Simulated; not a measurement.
## SiPb2 (model cell, started as cuprite): a soft mode frozen in

Wanted: the energy along a soft mode of SiPb2 (model cell, started as cuprite) and the structure at the end.

Program: an electronic-structure code. Level of theory: DFT PBE, scalar-relativistic, plane waves, PAW. Results are calculated unless marked as measured.

The structure was built from a prototype and need not be the compound's stable phase.

## Step 1: Set-up

Symmetry: Pn-3m, No. 224, cubic system. Conventional cell: a = 6.148 Å, b = 6.148 Å, c = 6.148 Å, α = 90.00°, β = 90.00°, γ = 90.00°. Si has 4 Pb at 2.66 Å nearest. Nearest to Pb lie 2 Si at 2.66 Å. Farther neighbours are not listed.

## Step 2: Phonons on a q mesh

The cell comes from relaxations at this level that are not shown. Stability and thermal properties need the whole zone. Linear response on a 2×2×2 q mesh gives force constants as far as a supercell of that size would.

input.yaml reads:

```yaml
crystal:
  lattice:
    - [6.1481006399, 0.0, 0.0]
    - [0.0, 6.1481006399, 0.0]
    - [0.0, 0.0, 6.1481006399]
  atoms:
    - { symbol: Si, position: [0.0, 0.0, 0.0] }
    - { symbol: Si, position: [0.5, 0.5, 0.5] }
    - { symbol: Pb, position: [0.25, 0.25, 0.25] }
    - { symbol: Pb, position: [0.75, 0.75, 0.25] }
    - { symbol: Pb, position: [0.75, 0.25, 0.75] }
    - { symbol: Pb, position: [0.25, 0.75, 0.75] }
kpoints:
  mp_grid: { grid: [6, 6, 6] }
hamiltonian:
  xc: pbe
scf:
  occupations: { method: methfessel_paxton, width: 0.2 }
output:
  eigenvalues: true
phonons:
  method: dfpt
  qmesh: [2, 2, 2]
  temperatures: { t_max: 1000, t_step: 50 }
  qpath:
    path:
      - [[0.0, 0.0, 0.0], [0.0, 0.5, 0.0], [0.5, 0.5, 0.0], [0.0, 0.0, 0.0], [0.5, 0.5, 0.5], [0.0, 0.5, 0.0]]
      - [[0.5, 0.5, 0.5], [0.5, 0.5, 0.0]]
    npoints: 10
```

Command:

```
$ dft run input.yaml --threads 8 --pin off --max-ram 14336MiB --backend cpu --events-out ev --progress --plain --runs-dir out
```

Numbers of over 12 decimals in the logs are rounded to 6 here.

Log:

```text
Warning: phonons: the dynamical matrix that this run interpolates holds no multipole term above the dipole-dipole one, and a site of this crystal is no centre of inversion, so its interpolated transverse optical and acoustic branches and sound speeds can stay off near Gamma, and the density of states and the thermodynamics with them. What a run solves at a wave vector of phonons.qpoints, Gamma apart, where the deck admits one, is free of this, and under fd what a larger phonons.supercell samples
Engine: dft, aarch64-unknown-linux-gnu
Pseudopotentials: kind: paw
Pseudopotential: Si, paw, valence charge 4, recommended cutoff 420 eV (normal), Si.paw
Pseudopotential: Pb, paw, valence charge 14, recommended cutoff 420 eV (normal), Pb.paw
Functional definition: PBE
  parameter kappa = 0.804
  parameter beta = 0.066725
  exchange = pbe_x(kappa = kappa, mu = beta*pi^2/3)
  correlation = pbe_c(beta = beta)
Crystal: 6 atoms, lattice volume = 232.393 Å³
Basis set: ecut = 420 eV, 4553 PW (Γ), exchange–correlation on 96×96×96 points (8 copies of the dense FFT grid, shifted against one another)
Bands: 39, of which v1, the nominal top of the filled ones, is band 32 counted from 1 (31 counted from 0)
Symmetry: 48 space group operations
k-points: 20 of 216
Non-local potential: Si, projectors of the file, l = 0: 2, l = 1: 2, l = 2: 2
Non-local potential: Pb, projectors of the file, l = 0: 2, l = 1: 2, l = 2: 2, l = 3: 2
PAW form: soft (Blöchl's): semilocal exchange-correlation on the pseudo side does not see the compensation charge
PAW one-centre angular grid: Si, 110 points (default); XC on 64 Gauss nodes
PAW one-centre angular grid: Pb, 590 points (default); XC on 64 Gauss nodes
Initial density: superposition of atomic densities (neutral atoms: chi_scale 0, normalization atom), corrected by the library's trained network
Initial wavefunctions: pseudopotential atomic-orbital guess
Functional: x = pbe(κ = 0.804, μ = 0.219515), c = pbe(β = 0.066725)
SCF iter   1: F=—  HF=-48892.348567 eV  |F-HF|=—  |Δ(HF+E_count)|=         —  Δρ=2.13e-3  dr2=2.37e-2  ethr=1.77e-3  ⟨swp⟩=11.0  Hψ=3740  notcnv=0
preconditioner: auto → Kerker (q_TF=auto, 2.201 Å⁻¹)  [metal: Δε(μ)=0.038 eV  Ē_g=14.021 eV  σ=0.200 eV  W_gap=0.16  n_scr=32 (ndim 8)  ℏωp=19.5 eV  f_vac=0.002  D(μ)=4.21/eV (n_scr^D=26)]
SCF iter   2: F=—  HF=-48892.350699 eV  |F-HF|=—  |Δ(HF+E_count)|=   2.13e-3  S|Δr|=    0.00e0  Δρ=1.27e-3  dr2=6.82e-3  ethr=3.70e-5  ⟨swp⟩=2.6  Hψ=1417  notcnv=0  defer=2
SCF iter   3: F=—  HF=-48892.351373 eV  |F-HF|=—  |Δ(HF+E_count)|=   6.75e-4  S|Δr|=    0.00e0  Δρ=3.22e-4  dr2=5.32e-4  ethr=1.07e-5  ⟨swp⟩=2.0  Hψ=926  notcnv=0  defer=2
SCF iter   4: F=—  HF=-48892.351551 eV  |F-HF|=—  |Δ(HF+E_count)|=   1.78e-4  S|Δr|=    0.00e0  Δρ=9.18e-5  dr2=3.28e-5  ethr=8.31e-7  ⟨swp⟩=2.0  Hψ=1003  notcnv=0  defer=2
SCF iter   5: F=—  HF=-48892.351573 eV  |F-HF|=—  |Δ(HF+E_count)|=   2.13e-5  S|Δr|=    0.00e0  Δρ=2.46e-5  dr2=2.23e-6  ethr=5.12e-8  ⟨swp⟩=2.0  Hψ=1033  notcnv=0  defer=2
SCF iter   6: F=—  HF=-48892.351535 eV  |F-HF|=—  |Δ(HF+E_count)|=   3.72e-5  S|Δr|=    0.00e0  Δρ=7.94e-6  dr2=1.92e-7  ethr=3.49e-9  ⟨swp⟩=2.8  Hψ=1407  notcnv=0  defer=2
SCF iter   7: F=—  HF=-48892.351536 eV  |F-HF|=—  |Δ(HF+E_count)|=   1.32e-7  S|Δr|=    0.00e0  Δρ=2.13e-6  dr2=1.13e-8  ethr=3.01e-10  ⟨swp⟩=2.0  Hψ=1427  notcnv=0  defer=2
SCF iter   8: F=—  HF=-48892.351536 eV  |F-HF|=—  |Δ(HF+E_count)|=   1.30e-8  S|Δr|=    0.00e0  Δρ=6.27e-7  dr2=1.99e-9  ethr=1.76e-11  ⟨swp⟩=2.0  Hψ=1013  notcnv=0  defer=2
SCF iter   9: F=—  HF=-48892.351536 eV  |F-HF|=—  |Δ(HF+E_count)|=   1.05e-9  S|Δr|=    0.00e0  Δρ=2.64e-7  dr2=2.31e-10  ethr=3.11e-12  ⟨swp⟩=3.0  Hψ=1476  notcnv=0  defer=2
SCF iter  10: F=—  HF=-48892.351536 eV  |F-HF|=—  |Δ(HF+E_count)|=  1.31e-10  S|Δr|=    0.00e0  Δρ=7.77e-8  dr2=2.07e-11  ethr=1.00e-12  ⟨swp⟩=2.0  Hψ=858  notcnv=0  defer=2
SCF iter  11: F=-48892.351536 eV  HF=-48892.351536 eV  |F-HF|=3.64e-11  |Δ(HF+E_count)|=  2.91e-11  S|Δr|=    0.00e0  Δρ=1.43e-8  dr2=7.08e-13  ethr=1.00e-12  ⟨swp⟩=11.8  Hψ=4312  notcnv=0
SCF 1 converged in 11 iterations: F = -48892.351536 eV  dr2 = 7.08e-13
  greatest PAW one-centre occupation: 0.979 electrons in one spin orbital (limit 2), on the Pb atom at site 4 (counted from 0), in its partial waves of l = 2
Initial density: read from a saved state, or passed on in memory by an earlier SCF of this step, an earlier step, the calling program or the single point that the run made first
iter 1 solved again at ethr=4.57e-7 eV; its pass at ethr=3.10e-3 eV (dr2=2.93e-4 eV) is discarded
SCF iter   1: F=—  HF=-48892.351574 eV  |F-HF|=—  |Δ(HF+E_count)|=         —  Δρ=6.98e-7  dr2=2.66e-9  ethr=4.57e-7  ⟨swp⟩=4.4  Hψ=6237  notcnv=0
eigensolver tolerance schedule: the retry pair's looser diagonalisation over-reported the residual by 109897.95 of it (diagonalisation noise at an unbounded share of the residual, at the tolerance the schedule requests for it); recorded, not acted on — ethr = c·dr2/N_el stays at c = 1.0e-1
preconditioner: auto → Kerker (q_TF=auto, 2.201 Å⁻¹)  [metal: Δε(μ)=0.051 eV  Ē_g=14.000 eV  σ=0.200 eV  W_gap=0.22  n_scr=32 (ndim 8)  ℏωp=19.5 eV  f_vac=0.000  D(μ)=4.16/eV (n_scr^D=26)]
SCF iter   2: F=—  HF=-48892.351536 eV  |F-HF|=—  |Δ(HF+E_count)|=   3.89e-5  S|Δr|=    0.00e0  Δρ=3.48e-7  dr2=6.04e-10  ethr=4.16e-12  ⟨swp⟩=4.3  Hψ=2484  notcnv=0
SCF iter   3: F=—  HF=-48892.351536 eV  |F-HF|=—  |Δ(HF+E_count)|=  8.73e-11  S|Δr|=    0.00e0  Δρ=2.30e-7  dr2=2.74e-10  ethr=1.00e-12  ⟨swp⟩=1.1  Hψ=782  notcnv=0
SCF iter   4: F=—  HF=-48892.351536 eV  |F-HF|=—  |Δ(HF+E_count)|=  5.82e-11  S|Δr|=    0.00e0  Δρ=1.32e-7  dr2=8.79e-11  ethr=1.00e-12  ⟨swp⟩=1.1  Hψ=781  notcnv=0
SCF iter   5: F=—  HF=-48892.351536 eV  |F-HF|=—  |Δ(HF+E_count)|=  7.28e-12  S|Δr|=    0.00e0  Δρ=9.73e-8  dr2=5.25e-11  ethr=1.00e-12  ⟨swp⟩=1.1  Hψ=783  notcnv=0
SCF iter   6: F=—  HF=-48892.351536 eV  |F-HF|=—  |Δ(HF+E_count)|=  1.46e-11  S|Δr|=    0.00e0  Δρ=8.84e-8  dr2=4.24e-11  ethr=1.00e-12  ⟨swp⟩=1.1  Hψ=782  notcnv=0
SCF iter   7: F=-48892.351536 eV  HF=-48892.351536 eV  |F-HF|=2.18e-11  |Δ(HF+E_count)|=    0.00e0  S|Δr|=    0.00e0  Δρ=3.25e-8  dr2=6.37e-12  ethr=1.00e-12  ⟨swp⟩=4.5  Hψ=2415  notcnv=0
SCF 2 converged in 7 iterations: F = -48892.351536 eV  dr2 = 6.37e-12
  greatest PAW one-centre occupation: 0.979 electrons in one spin orbital (limit 2), on the Pb atom at site 2 (counted from 0), in its partial waves of l = 2
phonons: the bands overlap, so this run is a metal and interpolates without the dipole-dipole term. If the crystal is really an insulator or semiconductor, its LO-TO splitting is missing
NSCF: frozen V_eff on 20 k-points
NSCF: frozen V_eff on 68 k-points
DFPT response loops at q = (0, 0, 0) (fractional): preconditioner auto → Kerker (q_TF=auto, 2.201 Å⁻¹) (partly filled bands, converged f_vac=0.000); β = 1.00, the filter's whole step (`scf.mixing.beta` (0.50) is not read by the response loops under this deck's `scf.mixing.preconditioner`; to damp them name `kerker` or `kerker_dos`, under which they read `scf.mixing.beta`, and type it under 1.00, their step now; both keys bind the ground state too); Broyden in place of MSR1
NSCF: frozen V_eff on 224 k-points
DFPT response loops at q = (0, 0, -0.5) (fractional): mixed as the last ones told, above
NSCF: frozen V_eff on 224 k-points
DFPT response loops at q = (0, -0.5, -0.5) (fractional): mixed as the last ones told, above
NSCF: frozen V_eff on 136 k-points
DFPT response loops at q = (-0.5, -0.5, -0.5) (fractional): mixed as the last ones told, above
SCF converged after 11 iterations
Stability not checked: this state was not tested for a lower state beside it, because cold or Methfessel-Paxton smearing, or corrected tetrahedra, fill the levels in a way that the test cannot read (fill_not_monotonic; see scf.lower_state_search)
Free energy (F): -48892.351536 eV
Harris-Foulkes:  -48892.351536 eV  (|F-HF|=3.64e-11)
Internal energy: -48892.352779 eV  (E = F + TS)
E sigma→0 (E₀):  -48892.351846 eV
Entropy (-TS):   0.001243 eV (0.207 meV/atom)
Fermi energy:    5.563664 eV
--- Per-component energies (eV) ---
  E_band       = -438.980096
  E_kinetic    = 1228.094507
  E_local      = -5602.453281  (includes V_loc(G=0)·N_el)
  E_nonlocal   = 1451.173243
  E_hartree    = 2222.606267
  E_xc         = -986.484078
  E_vxc        = -613.912188  (∫ρ·V_xc dr)
  E_paw        = -42649.121291  (= ΣΔE_a)
  E_vpaw       = -1347.095082  (= ΣTr[D̂ρ^β])
  E_aug_tail   = 0.000196  (compensation charges beyond the density's cutoff)
  E_ewald      = -4556.168342
  E_smearing   = 0.001243  (= −TS)
  E_closure    = -0.000000  (closes the sum)
  Σ components = -48892.351536   (vs F -48892.351536, Δ=0.00e0)
--- Band table (eV; the first three rows and the last of 20) ---
  k-point 0: bands = [... 28 lower, 2.9003, 3.8764, 3.8764, 6.7462, 6.7462, 6.7462, 6.7621, 6.7621, ... 3 higher]
  k-point 1: bands = [... 28 lower, 3.7456, 3.9922, 4.0474, 6.1619, 6.1619, 6.3512, 6.7946, 7.2252, ... 3 higher]
  k-point 2: bands = [... 28 lower, 4.3345, 4.5046, 4.7091, 5.5989, 5.8984, 5.8984, 6.6152, 6.7139, ... 3 higher]
  k-point 19: bands = [... 28 lower, 2.8918, 5.4460, 5.4460, 5.4460, 7.3157, 7.3157, 7.3157, 7.4999, ... 3 higher]
--- Phonons (Γ-DFPT): 2 representative perturbations + reference (Σ response iterations 7) ---
  ASR residual: 1.076e-5 → 0.000e0 eV/Å²; symmetrization residual: 2.628e-6 eV/Å²
  ASR residual per site (eV/Å²): 8.23e-6 8.23e-6 1.08e-5 1.08e-5 1.08e-5 1.08e-5
  Γ frequencies (cm⁻¹): -57.62 -57.62 -57.62 -47.14 -47.14 -47.14 -44.83 -44.83 0.00 0.00 0.00 110.34 195.26 195.26 195.26 247.62 247.62 247.62
--- Phonons (arbitrary-q DFPT): 4 irreducible q on the 2×2×2 mesh ---
  q = [0.0000, 0.0000, 0.0000] (star 1, of the zone-centre solve; hermiticity 1.20e-6, symmetrization 7.06e-12): -57.62 -57.62 -57.62 -47.14 -47.14 -47.14 -44.83 -44.83 -0.00 0.00 0.00 110.34 195.26 195.26 195.26 247.62 247.62 247.62
  q = [0.0000, 0.0000, -0.5000] (star 3, 4 solved perturbations in 284 linear systems a pass and spin channel, the states on 112 of 216 k-point pairs; hermiticity 2.35e-6, symmetrization 2.29e-12): -56.76 -56.76 -51.26 -51.26 -48.31 -48.31 -38.02 -38.02 -26.06 -26.06 66.03 66.03 173.37 173.37 233.23 233.23 260.55 260.55
  q = [0.0000, -0.5000, -0.5000] (star 3, 4 solved perturbations in 284 linear systems a pass and spin channel, the states on 112 of 216 k-point pairs; hermiticity 1.41e-6, symmetrization 1.37e-12): -56.69 -56.69 -51.46 -51.46 -40.54 -40.54 -40.11 -40.11 -25.94 -25.94 67.50 67.50 173.52 173.52 224.79 224.79 257.16 257.16
  q = [-0.5000, -0.5000, -0.5000] (star 1, 2 solved perturbations in 108 linear systems a pass and spin channel, the states on 68 of 216 k-point pairs; hermiticity 1.42e-6, symmetrization 2.16e-12): -67.89 -67.89 -67.89 -38.77 -38.77 -38.77 -36.25 -36.25 -22.26 -22.26 -22.26 111.81 210.17 210.17 210.17 247.21 247.21 247.21
  sum rule: each row above includes the acoustic sum rule's correction from the zone centre's row sums; it moved no ω² by more than (0.28 cm⁻¹)²
  mesh force constants: q→R imaginary residual 3.04e-17; ASR residual 1.076e-5 → 0.000e0 eV/Å²; symmetrization residual 4.885e-15 eV/Å²
  interpolated dispersion: 62 rows × 18 modes
  density of states and harmonic sums: on the 10×10×10 q-mesh, interpolated from the force constants of a 2×2×2 supercell (no non-analytic term)
  largest difference from the sums on the solved wave vectors: F 7.66e-2 eV, S 9.57e-5 and C_V 2.04e-5 eV/K
  zero-point energy: 0.090365 eV/cell   skipped modes (ω ≤ 0): 565, of them read as no rigid motion or as one in doubt: 562 (1.002e1 modes/cell left out, lowest -67.89 cm⁻¹)   left out of the sums: 5.57e-1 of the cell's modes: C_V's classical limit lies that fraction below 3 k_B per atom; for a crystal, a wire or a layer, F and S can be off by more, and a phonons.interpolated_qmesh denser along its periods is the remedy for the sampling
```

The job ended after 4.6 min (8 threads of Arm Neoverse N1, shared host; peak memory 3.1 GiB; 35 min of CPU time).

Reading the cycles: dr2 is the Hartree energy of the density residual (eV), the measure of convergence; HF is the Harris–Foulkes estimate of the energy, which meets the free energy F at convergence.

This step gave:

| Property | Result |
| --- | --- |
| volume per atom | 38.73 Å³ |
| gap on the k-mesh | 0 eV |
| sum-rule residual before enforcement | 1.08e-5 eV/Å² |
| lowest frequency on the path | -67.89 cm⁻¹ |
| point group | m-3m |
| highest frequency on the path or at a solved wavevector | 262.3 cm⁻¹ |
| highest optical mode at the zone centre (no LO-TO term) | 247.6 cm⁻¹ |
| lowest optical zone-centre mode | -57.62 cm⁻¹ |
| lowest mode on the q mesh (acoustic modes at Γ apart) | -67.89 cm⁻¹ |

Frequencies (cm⁻¹) solved at each irreducible wavevector; negative means imaginary. Frequencies by wavevector, by row:

```csv
q in reciprocal lattice units,star,mode 1,mode 2,mode 3,mode 4,mode 16,mode 17,mode 18
0 0 0,1,-57.6,-57.6,-57.6,-47.1,247.6,247.6,247.6
0 0 -0.5,3,-56.8,-56.8,-51.3,-51.3,233.2,260.6,260.6
0 -0.5 -0.5,3,-56.7,-56.7,-51.5,-51.5,224.8,257.2,257.2
-0.5 -0.5 -0.5,1,-67.9,-67.9,-67.9,-38.8,247.2,247.2,247.2
```

Interpolated from a 2×2×2 q mesh. The phonon branches at the labelled points (cm⁻¹):

```csv
point,branch 1,branch 2,branch 3,branch 4,branch 15,branch 16,branch 17,branch 18
Γ,-58,-58,-58,-47,195,248,248,248
halfway,-54,-54,-52,-51,211,245,255,255
X,-57,-57,-51,-51,233,233,260,260
halfway,-57,-57,-51,-51,226,226,260,260
M,-57,-57,-52,-52,225,225,257,257
halfway,-55,-54,-54,-50,205,244,254,260
Γ,-58,-58,-58,-47,195,248,248,248
halfway,-60,-60,-48,-48,194,252,254,254
R,-68,-68,-68,-39,210,247,247,247
halfway,-65,-60,-49,-49,208,242,253,260
X,-57,-57,-51,-51,233,233,260,260
jump to R,-68,-68,-68,-39,210,247,247,247
halfway,-65,-65,-58,-44,213,240,254,254
M,-57,-57,-52,-52,225,225,257,257
```

Symmetry leaves 4 wavevectors to solve. The lowest mode among them, the acoustic zeros apart, lies at q = (-0.5, -0.5, -0.5) and is imaginary, 67.9i cm⁻¹, so the energy falls along it.

## Step 3: The mode frozen in, largest atomic shift 0 Å

The mode followed lies at Γ with frequency 57.6i cm⁻¹ and is 3-fold degenerate, one of the unstable modes though not the softest. At small amplitude the distorted cell has space group no. 102 by a symmetry search on the positions. The undistorted cell that holds it gives the zero of energy on the same k mesh.

input.yaml, the sections that differ from step 2:

```yaml
output:
  forces: true
  stress: true
  eigenvalues: true
# crystal, kpoints, hamiltonian, scf: as in step 2
# phonons: removed
```

Log:

```text
[...]
Crystal: 6 atoms, lattice volume = 232.393 Å³
Basis set: ecut = 420 eV, 4553 PW (Γ), exchange–correlation on 90×90×90 points (8 copies of the dense FFT grid, shifted against one another)
Bands: 39, of which v1, the nominal top of the filled ones, is band 32 counted from 1 (31 counted from 0)
Symmetry: 48 space group operations
[...]
k-points: 20 of 216
[...]
k-point 0: bands = [... 28 lower, 2.9003, 3.8764, 3.8764, 6.7462, 6.7462, 6.7462, 6.7621, 6.7621, ... 3 higher]
  k-point 1: bands = [... 28 lower, 3.7456, 3.9922, 4.0474, 6.1619, 6.1619, 6.3512, 6.7946, 7.2252, ... 3 higher]
  k-point 2: bands = [... 28 lower, 4.3345, 4.5046, 4.7091, 5.5989, 5.8984, 5.8984, 6.6152, 6.7139, ... 3 higher]
  k-point 19: bands = [... 28 lower, 2.8918, 5.4459, 5.4459, 5.4459, 7.3157, 7.3157, 7.3157, 7.4999, ... 3 higher]
[key lines of the parts left out:]
SCF converged after 7 iterations
Free energy (F): -48892.351536 eV
Fermi energy:    5.563664 eV
P = ⅓ Tr σ = -0.0024 GPa (-0.024 kbar)
```

Run time: 3 s. Hardware: 8 threads; peak memory 0.83 GiB.

Numbers from this step:

```
pressure                         : -0.002381 GPa
energy from the undistorted cell : 0 meV/atom
```

The run ends at a pressure of 0.00 GPa.

## Step 4: The mode frozen in, largest atomic shift 0.6 Å

The atoms are moved along the unstable eigenvector, the largest shift by 0.6 Å, with the cell fixed.

input.yaml, the sections that differ from step 3:

```yaml
crystal:
  lattice:
    - [6.1481006399, 0.0, 0.0]
    - [0.0, 6.1481006399, 0.0]
    - [0.0, 0.0, 6.1481006399]
  atoms:
    - { symbol: Si, position: [-0.0975911156, 0.0, 0.0] }
    - { symbol: Si, position: [0.4024088844, 0.5, 0.5] }
    - { symbol: Pb, position: [0.2566140118, 0.2105342638, 0.2105342638] }
    - { symbol: Pb, position: [0.7566140118, 0.7105342638, 0.2894657362] }
    - { symbol: Pb, position: [0.7566140118, 0.2894657362, 0.7105342638] }
    - { symbol: Pb, position: [0.2566140118, 0.7894657362, 0.7894657362] }
# kpoints, hamiltonian, scf, output: as in step 3
```

Log:

```text
[...]
Crystal: 6 atoms, lattice volume = 232.393 Å³
Basis set: ecut = 420 eV, 4553 PW (Γ), exchange–correlation on 90×90×90 points (8 copies of the dense FFT grid, shifted against one another)
Bands: 39, of which v1, the nominal top of the filled ones, is band 32 counted from 1 (31 counted from 0)
Symmetry: 8 space group operations
[...]
k-points: 40 of 216 (time reversal used)
[...]
k-point 0: bands = [... 28 lower, 3.5650, 3.6411, 4.0546, 6.1342, 6.1342, 6.6850, 6.8252, 7.0514, ... 3 higher]
  k-point 1: bands = [... 28 lower, 3.5004, 4.1840, 4.3444, 5.7512, 5.8599, 6.5135, 6.9118, 7.0248, ... 3 higher]
  k-point 2: bands = [... 28 lower, 3.8274, 4.5118, 4.8401, 5.0985, 5.7683, 6.2764, 6.5115, 6.7806, ... 3 higher]
  k-point 39: bands = [... 28 lower, 3.8278, 5.4841, 5.4841, 5.9861, 6.1787, 7.2375, 7.2375, 7.7226, ... 3 higher]
[key lines of the parts left out:]
SCF converged after 7 iterations
Free energy (F): -48892.817547 eV
Fermi energy:    5.632736 eV
P = ⅓ Tr σ = -1.6073 GPa (-16.073 kbar)
```

Run time: 7.2 s. Hardware: 8 threads; peak memory 0.78 GiB.

This step gave:

| Item | Value |
| --- | --- |
| pressure | -1.607 GPa |
| energy from the undistorted cell | -77.16 meV/atom |

The energy, extrapolated to zero smearing, is -77.16 meV/atom against the undistorted cell.

The run ends at a pressure of -1.61 GPa, with forces up to 0.40 eV/Å.

## Step 5: Energy along the mode, all amplitudes (two of the runs are shown above)

An imaginary frequency means negative curvature, so the energy should fall and then rise again as anharmonic terms take over.

This step gave:

* depth at the lowest point sampled: 77.16 meV/atom
* largest atomic shift at that point: 0.6 Å

Energy from the parent against largest atomic shift:

```csv
largest atomic shift (Å),energy from the parent (meV/atom)
0.000,0
0.040,-0.527
0.080,-2.08
0.140,-6.23
0.220,-14.8
0.320,-29.4
0.450,-51.8
0.600,-77.2
```

Displacement at unit largest shift by atom:

```csv
atom,x (Å),y (Å),z (Å),size
Si1,-1.00,0.00,0.00,1.00
Si2,-1.00,0.00,0.00,1.00
Pb3,0.07,-0.40,-0.40,0.58
Pb4,0.07,-0.40,0.40,0.58
Pb5,0.07,0.40,-0.40,0.58
Pb6,0.07,0.40,0.40,0.58
```

The lowest of the steps tried is the last one, at 0.6 Å, 77.2 meV/atom below the parent; the bottom of the well need not coincide with a step.

(Part 1 of 3 ends here.)

[Logs are printed without paths, hosts, clocks, repeated set-up lines and the standing remarks that a program may print on its own settings, such as how far it seeks lower states.]

[Hosts, paths, dates, database ids (printed as entryN), source tags and the programs' standing remarks are cut or masked in the printed files.]
